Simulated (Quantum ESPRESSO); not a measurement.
# Carriers in Al3InAs4 (ordered alloy, x = 0.25, cubic ordering, run in its primitive cell, cell built by hand)

Wanted: the gap, valleys, effective masses and constant-relaxation-time transport of Al3InAs4 (ordered alloy, x = 0.25, cubic ordering, run in its primitive cell, cell built by hand).

Program: Quantum ESPRESSO 7.5. Level of theory: DFT PBEsol, scalar-relativistic, plane waves, GBRV ultrasoft pseudopotentials. Results are calculated unless marked as measured.

This is a report of a sequence of runs, with most program output left out.

The structure was built from a prototype and need not be the compound's stable phase.

## 1. Set-up

The structure is cubic, space group P-43m (No. 215). The conventional cell has a = 5.760 Å, b = 5.760 Å, c = 5.760 Å, α = 90.00°, β = 90.00°, γ = 90.00°. Nearest to In lie 4 As at 2.49 Å. Al has 4 As at 2.49 Å nearest. Nearest to As lie 1 In at 2.49 Å and 3 Al at 2.49 Å. Farther neighbours are not listed.

## 2. A first look on a coarse mesh

A coarse mesh with broad smearing shows cheaply whether there is a gap and how far the cell is from rest. The later settings follow from it.

File probe.in:

```
 &control
    calculation='scf',
    prefix='x',
    outdir='./tmp',
    pseudo_dir='./pseudo',
    tprnfor=.true.,
    tstress=.true.,
    verbosity='high',
 /
 &system
    ibrav=0,
    nat=8,
    ntyp=3,
    ecutwfc=40.0,
    ecutrho=240.0,
    occupations='smearing',
    smearing='gaussian',
    degauss=0.01,
 /
 &electrons
    conv_thr=1.0d-07,
    mixing_beta=0.7,
    electron_maxstep=100,
 /
ATOMIC_SPECIES
 In    114.8180  In.upf
 Al     26.9815  Al.upf
 As     74.9216  As.upf
CELL_PARAMETERS angstrom
     5.760250000    0.000000000    0.000000000
     0.000000000    5.760250000    0.000000000
     0.000000000    0.000000000    5.760250000
ATOMIC_POSITIONS crystal
 In     0.000000000   0.000000000   0.000000000
 Al     0.000000000   0.500000000   0.500000000
 Al     0.500000000   0.000000000   0.500000000
 Al     0.500000000   0.500000000   0.000000000
 As     0.250000000   0.250000000   0.250000000
 As     0.250000000   0.750000000   0.750000000
 As     0.750000000   0.250000000   0.750000000
 As     0.750000000   0.750000000   0.250000000
K_POINTS automatic
 4 4 4 0 0 0
```

Started as:

```sh
OMP_NUM_THREADS=1 mpirun -n 4 pw.x -nk 4 -in probe.in > probe.out
```

The job ended after 17 s (4 MPI ranks of Arm Neoverse V1, shared host; peak memory 0.18 GiB).

Numbers from this step:

- free energy: -4262.6724 eV
- energy per atom: -532.8340 eV
- volume per atom: 23.89 Å³
- pressure: 1.097 GPa
- gap on the ground-state mesh: 1.279 eV

Force by atom:

```csv
atom,x (eV/Å),y (eV/Å),z (eV/Å),size
In1,0.00,0.00,0.00,0.00
Al2,0.00,0.00,0.00,0.00
Al3,0.00,0.00,0.00,0.00
Al4,0.00,0.00,0.00,0.00
As5,0.81,0.81,0.81,1.40
As6,0.81,-0.81,-0.81,1.40
As7,-0.81,0.81,-0.81,1.40
As8,-0.81,-0.81,0.81,1.40
```

The cell starts compressed (1.1 GPa), and the mesh shows a gap of 1.28 eV.

## 3. Relaxation

Gaps and masses hang on the geometry, which is therefore relaxed at this level first.

relax.in, as its differences from probe.in of step 2:

```diff
@@ -1,3 +1,3 @@
  &control
-    calculation='scf',
+    calculation='vc-relax',
     prefix='x',
@@ -7,3 +7,5 @@
     tstress=.true.,
-    verbosity='high',
+    forc_conv_thr=2.0d-05,
+    etot_conv_thr=1.0d-07,
+    nstep=40,
  /
@@ -15,10 +17,14 @@
     ecutrho=240.0,
-    occupations='smearing',
-    smearing='gaussian',
-    degauss=0.01,
+    occupations='fixed',
+    nbnd=23,
  /
  &electrons
-    conv_thr=1.0d-07,
+    conv_thr=1.0d-11,
     mixing_beta=0.7,
     electron_maxstep=100,
+ /
+ &ions
+ /
+ &cell
+    press_conv_thr=0.1,
  /
```

Started as:

```sh
OMP_NUM_THREADS=1 mpirun -n 4 pw.x -nk 4 -in relax.in > relax.out
```

Wall time 2.5 min (4 MPI ranks); peak memory 0.18 GiB; 10 min of CPU time.

The steps of the relaxation:

```
step  energy less that of the first step (eV)  largest force (eV/Å)  volume (Å³)
   1                                   0.0000                1.4017       191.13
   2                                  -0.1407                0.9544       192.20
   3                                  -0.2344                0.5139       192.88
   4                                  -0.2756                0.0575       193.12
   5                                  -0.2766                0.0044       192.86
   6                                  -0.2769                0.0085       192.56
   7                                  -0.2770                0.0053       192.32
   8                                  -0.2770                0.0009       192.29
   9                                  -0.2770                0.0000       192.29
  10                                  -0.2784                0.0000       192.29
```

| conventional cell, symmetrised | before | after | change |
| --- | --- | --- | --- |
| a (Å) | 5.760 | 5.772 | +0.2 % |
| b (Å) | 5.760 | 5.772 | +0.2 % |
| c (Å) | 5.760 | 5.772 | +0.2 % |
| volume (Å³/atom) | 23.89 | 24.04 | +0.6 % |

The atoms that moved most (Å, as changes of fractional coordinates times the final cell):

```csv
atom,dx,dy,dz,length
As5,0.059,0.059,0.059,0.103
As8,-0.059,-0.059,0.059,0.103
As6,0.059,-0.059,-0.059,0.103
As7,-0.059,0.059,-0.059,0.103
```

This step gave:

| Property | Result |
| --- | --- |
| free energy | -4262.9508 eV |
| energy per atom | -532.8689 eV |
| volume per atom | 24.04 Å³ |
| pressure | -0.004 GPa |
| gap on the ground-state mesh | 1.291 eV |

The relaxation ends with a largest force of 4.6e-5 eV/Å.

## 4. Ground state

The self-consistent density of the unstrained cell, on which its band runs build.

File scf.in:

```
 &control
    calculation='scf',
    prefix='x',
    outdir='./tmp',
    pseudo_dir='./pseudo',
    tprnfor=.true.,
    tstress=.true.,
 /
 &system
    ibrav=0,
    nat=8,
    ntyp=3,
    ecutwfc=40.0,
    ecutrho=240.0,
    occupations='fixed',
    nbnd=23,
 /
 &electrons
    conv_thr=1.0d-12,
    mixing_beta=0.7,
    electron_maxstep=100,
 /
ATOMIC_SPECIES
 In    114.8180  In.upf
 Al     26.9815  Al.upf
 As     74.9216  As.upf
CELL_PARAMETERS angstrom
     5.771900781    0.000000000    0.000000000
     0.000000000    5.771900781    0.000000000
     0.000000000    0.000000000    5.771900781
ATOMIC_POSITIONS crystal
 In     0.000000000   0.000000000   0.000000000
 Al     0.000000000   0.500000000   0.500000000
 Al     0.500000000   0.000000000   0.500000000
 Al     0.500000000   0.500000000   0.000000000
 As     0.260264397   0.260264397   0.260264397
 As     0.260264397   0.739735603   0.739735603
 As     0.739735603   0.260264397   0.739735603
 As     0.739735603   0.739735603   0.260264397
K_POINTS automatic
 4 4 4 0 0 0
```

Started as:

```sh
OMP_NUM_THREADS=1 mpirun -n 4 pw.x -nk 4 -in scf.in > scf.out
```

Elapsed: 23 s, on 4 MPI ranks; peak memory 0.18 GiB.

This step gave:

- gap on the ground-state mesh: 1.292 eV

At this level the gap is 1.29 eV on the k-mesh of the self-consistent run, which can miss the band edges.

## 5. Bands over the whole zone

A mesh of 10×10×10 points at fixed density shows where the extrema lie and feeds the interpolation.

nscf.in, as its differences from scf.in of step 4:

```diff
@@ -1,3 +1,4 @@
  &control
-    calculation='scf',
+  verbosity = 'high'
+    calculation='nscf',
     prefix='x',
@@ -5,6 +6,5 @@
     pseudo_dir='./pseudo',
-    tprnfor=.true.,
-    tstress=.true.,
  /
  &system
+  nbnd = 35
     ibrav=0,
@@ -15,5 +15,6 @@
     occupations='fixed',
-    nbnd=23,
  /
  &electrons
+  diago_full_acc = .true.
+  diago_thr_init = 1.0d-9
     conv_thr=1.0d-12,
@@ -40,2 +41,2 @@
 K_POINTS automatic
- 4 4 4 0 0 0
+ 10 10 10 0 0 0
```

Started as:

```sh
OMP_NUM_THREADS=1 mpirun -n 4 pw.x -nk 4 -in nscf.in > nscf.out
```

It took 65 s on 4 MPI ranks; peak memory 0.12 GiB.

Numbers from this step:

| Item | Value |
| --- | --- |
| gap on the band mesh | 1.291 eV |

## 6. Bands along a path

Eigenvalues along a path through the zone show the dispersion between the points of the mesh.

A path through the symmetry points, for the eye.

bands.in, as its differences from nscf.in of step 5:

```diff
@@ -2,3 +2,3 @@
   verbosity = 'high'
-    calculation='nscf',
+    calculation='bands',
     prefix='x',
@@ -40,3 +40,12 @@
  As     0.739735603   0.739735603   0.260264397
-K_POINTS automatic
- 10 10 10 0 0 0
+K_POINTS crystal
+ 50
+   0.000000000  0.000000000  0.000000000 1
+   0.000000000  0.062500000  0.000000000 1
+   0.000000000  0.125000000  0.000000000 1
+   0.000000000  0.187500000  0.000000000 1
+   0.000000000  0.250000000  0.000000000 1
+   0.000000000  0.312500000  0.000000000 1
+   0.000000000  0.375000000  0.000000000 1
+   0.000000000  0.437500000  0.000000000 1
+      [... 42 more points cut here ...]
```

Started as:

```sh
OMP_NUM_THREADS=1 mpirun -n 4 pw.x -nk 4 -in bands.in > bands.out
```

Wall time 62 s (4 MPI ranks); peak memory 0.12 GiB.

The electronic bands at the labelled points (eV, zero at the Fermi or highest occupied level of the dense run; v1 is the highest filled band, c1 the lowest empty one):

```
    point     v4     v3     v2     v1    c1    c2    c3    c4
        Γ  -2.14   0.00   0.00   0.00  1.29  1.49  1.49  1.49
  halfway  -1.97  -1.47  -0.44  -0.44  1.68  2.34  2.44  2.44
        X  -1.49  -1.49  -1.14  -1.14  2.31  2.56  3.30  3.49
  halfway  -1.94  -1.73  -0.95  -0.91  3.25  3.36  3.41  3.69
        M  -1.25  -0.89  -0.73  -0.73  2.97  2.97  3.13  3.54
  halfway  -1.96  -1.80  -0.99  -0.13  2.09  2.65  2.77  2.90
        Γ  -2.14   0.00   0.00   0.00  1.29  1.49  1.49  1.49
  halfway  -1.59  -1.59  -0.43  -0.43  2.11  2.29  2.53  2.53
        R  -0.98  -0.54  -0.54  -0.54  1.47  1.82  1.82  1.82
  halfway  -1.39  -1.27  -1.14  -0.86  2.64  2.78  3.30  3.50
        X  -1.49  -1.49  -1.14  -1.14  2.31  2.56  3.30  3.49
jump to R  -0.98  -0.54  -0.54  -0.54  1.47  1.82  1.82  1.82
  halfway  -1.18  -0.92  -0.67  -0.67  2.55  2.61  2.61  2.85
        M  -1.25  -0.89  -0.73  -0.73  2.97  2.97  3.13  3.54
```

The path shows a direct gap of 1.29 eV (valence top at Γ, conduction bottom at Γ).

## 7. Effective masses

The curvature is taken from levels at small steps around each extremum, in 13 directions and at two step lengths.

Changes to bands.in since step 6:

```diff
@@ -41,11 +41,11 @@
 K_POINTS crystal
- 50
+ 212
    0.000000000  0.000000000  0.000000000 1
-   0.000000000  0.062500000  0.000000000 1
-   0.000000000  0.125000000  0.000000000 1
-   0.000000000  0.187500000  0.000000000 1
-   0.000000000  0.250000000  0.000000000 1
-   0.000000000  0.312500000  0.000000000 1
-   0.000000000  0.375000000  0.000000000 1
-   0.000000000  0.437500000  0.000000000 1
-      [... 42 more points cut here ...]
+   0.007349012  0.000000000  0.000000000 1
+   0.000000000  0.007349012  0.000000000 1
+   0.000000000  0.000000000  0.007349012 1
+   0.005196536  0.005196536  0.000000000 1
+   0.005196536 -0.005196536  0.000000000 1
+   0.005196536  0.000000000  0.005196536 1
+   0.005196536  0.000000000 -0.005196536 1
+      [... 204 more points cut here ...]
```

Run time: 4.2 min. Hardware: 4 MPI ranks; peak memory 0.12 GiB.

Numbers from this step:

```yaml
gap: 1.291 eV
least_direct_gap_at_the_extrema: 1.291 eV
```

Principal masses from central differences at 0.008 and 0.03 1/Å; none where several bands meet, where no mass tensor could be fitted or where the gap at the point is too small for a parabola; 0.04 and 0.08 1/Å away from Γ, extrapolated to zero step, since the plane-wave count jumps with k. Band extrema:

```
      band  point    k1    k2    k3  valleys in the zone  degeneracy  E - E_VBM (eV)  direct gap there (eV)  m1 (m_e)  m2 (m_e)  m3 (m_e)  DOS mass of one valley (m_e)  conductivity mass (m_e)  non-parabolicity (1/eV)
conduction      Γ     0     0     0                    1           1           1.291                  1.291     0.133     0.133     0.133                         0.133                    0.133                        -
conduction      R  -0.5  -0.5  -0.5                    1           1            1.47                  2.005     0.146     0.146     0.146                         0.146                    0.146                        -
   valence      Γ     0     0     0                    1           3               0                  1.291         -         -         -                             -                        -                        -
   valence      R  -0.5  -0.5  -0.5                    1           3         -0.5353                  2.005         -         -         -                             -                        -                        -
```

Cartesian directions of the cell. Directional masses, by row:

```
      band  point  branch from the edge  offset from the edge (eV)  m along 100 (m_e)  m along 010 (m_e)  m along 001 (m_e)  m along 110 (m_e)  m along 101 (m_e)  m along 011 (m_e)  m along 111 (m_e)
conduction      Γ                     1                          0              0.133              0.133              0.133              0.133              0.133              0.133              0.133
conduction      R                     1                          0              0.145              0.145              0.145              0.146              0.146              0.146              0.145
   valence      Γ                     1                          0              0.628              0.628              0.628               19.3               19.3               19.3               1.77
   valence      Γ                     2                          0              0.628              0.628              0.628              0.625              0.625              0.625               1.77
   valence      Γ                     3                          0             0.0876             0.0876             0.0876             0.0772             0.0772             0.0772             0.0743
   valence      R                     1                          0              0.681              0.681              0.681               2.57               2.57               2.57               1.34
   valence      R                     2                          0              0.681              0.681              0.681              0.674              0.674              0.674               1.34
   valence      R                     3                          0              0.148              0.148              0.148              0.128              0.128              0.128              0.122
```

The band alignment (eV, zero at the valence-band maximum):

|  | energy (eV) |
| --- | --- |
| conduction Γ | 1.29 |
| conduction R | 1.47 |
| valence Γ | 0.00 |
| valence Γ | 0.00 |
| valence Γ | 0.00 |
| valence R | -0.54 |
| valence R | -0.54 |
| valence R | -0.54 |

The refined gap is 1.291 eV, within a few meV of the value on the ground-state mesh. The valence top is threefold here, which spin–orbit coupling would split.

(Continued in part 2 of 2.)

[Launcher and loader lines and one remark on files are left out of these logs.]

[Logs are printed without paths, hosts, clocks, repeated set-up lines and the standing remarks that a program may print on its own settings, such as how far it seeks lower states.]

[Hosts, paths, dates, database ids (printed as entryN), source tags and the programs' standing remarks are cut or masked in the printed files.]
